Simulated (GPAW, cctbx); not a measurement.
# Reading charge transfer from structure factors

ZnTePb2S6, Fm-3m (no. 225), a = 9.7810 Å, b = 9.7810 Å, c = 9.7810 Å, α = 90.00°, β = 90.00°, γ = 90.00°.

```
atom  mult.    x    y       z
 Pb1      8  1/4  1/4     3/4
 Te1      4    0    0       0
 Zn1      4  1/2    0       0
  S1     24    0    0  0.7468
```

The cell comes from substitution in a known structure type and wasn't matched to any measured phase.

Absolute values of the static structure factors of the conventional cell from DFT (PBE, GPAW) against free spherical atoms, in electrons:

```
hkl  d (Å)  free atoms  crystal
111  5.647       75.24    74.96
020  4.891      202.23   201.12
022  3.458      776.51   772.54
131  2.949       74.83    74.90
222  2.824      580.58   583.71
040  2.445     1078.75  1079.72
133  2.244       76.18    76.06
042  2.187      202.17   202.59
242  1.996      688.33   689.46
333  1.882       78.24    77.85
```

**Question.** Which way does charge move, and which reflections show it best?

Project each element's phase sum on the total phase. At low angle |F| should rise if density moves to atoms that scatter in phase and fall if it moves to atoms that scatter against it.

| hkl | Pb in phase | Te in phase | Zn in phase | S in phase | change (e) | (%) |
| --- | --- | --- | --- | --- | --- | --- |
| 111 | 0.0 | +4.0 | -4.0 | -0.5 | -0.28 | -0.4 |
| 020 | +8.0 | -4.0 | -4.0 | -8.0 | -1.10 | -0.5 |
| 022 | +8.0 | +4.0 | +4.0 | -8.0 | -3.97 | -0.5 |
| 131 | 0.0 | +4.0 | -4.0 | +0.2 | +0.07 | +0.1 |
| 222 | +8.0 | -4.0 | -4.0 | +24.0 | +3.13 | +0.5 |
| 040 | +8.0 | +4.0 | +4.0 | +24.0 | +0.96 | +0.1 |
| 133 | 0.0 | +4.0 | -4.0 | +0.8 | -0.12 | -0.2 |
| 042 | +8.0 | -4.0 | -4.0 | -8.0 | +0.42 | +0.2 |

Low-angle reflections that set elements apart and change by more than 0.05 e: 111, 020, 022, 131, 222, 133 and 042. The real-space density gives Voronoi charges Pb +0.51, Te +0.49, Zn +0.32, S -0.31 e. The signs that these charges predict hold for 111, 020, 022, 222 and 133 and fail for 131 and 042, so the simple rule can't give the direction here. The reflections see the density near the nuclei and the atoms' change of size and shape; Voronoi cells count what crosses the midplanes.

Wall times of the underlying runs (ZnTePb2S6), on shared hosts:

| program | run | level | atoms | k-mesh | cutoff | hardware | wall time |
| --- | --- | --- | --- | --- | --- | --- | --- |
| GPAW | relaxation | PBE | 10 | 3×3×3 | 570 eV | 4 MPI ranks of AMD EPYC 9R14 (Zen 4) | 1.9 min |
| GPAW | SCF and density | PBE | 10 | 4×4×4 | 450 eV | 4 MPI ranks of AMD EPYC 9R14 (Zen 4) | 21 s |
| cctbx | structure factors | – | – | – | – | 1 thread of AMD EPYC 9R14 (Zen 4) | 0.29 s |

Each time is that of one step. Some steps read the files of earlier runs, which need not all be listed here.

[Outputs are excerpts: Python notices, other lines and further rows are left out; steps that failed or that the build refused (PBEsol, TPSS) are not shown.]

[Logs are printed without paths, hosts, clocks, repeated set-up lines and the standing remarks that a program may print on its own settings, such as how far it seeks lower states.]
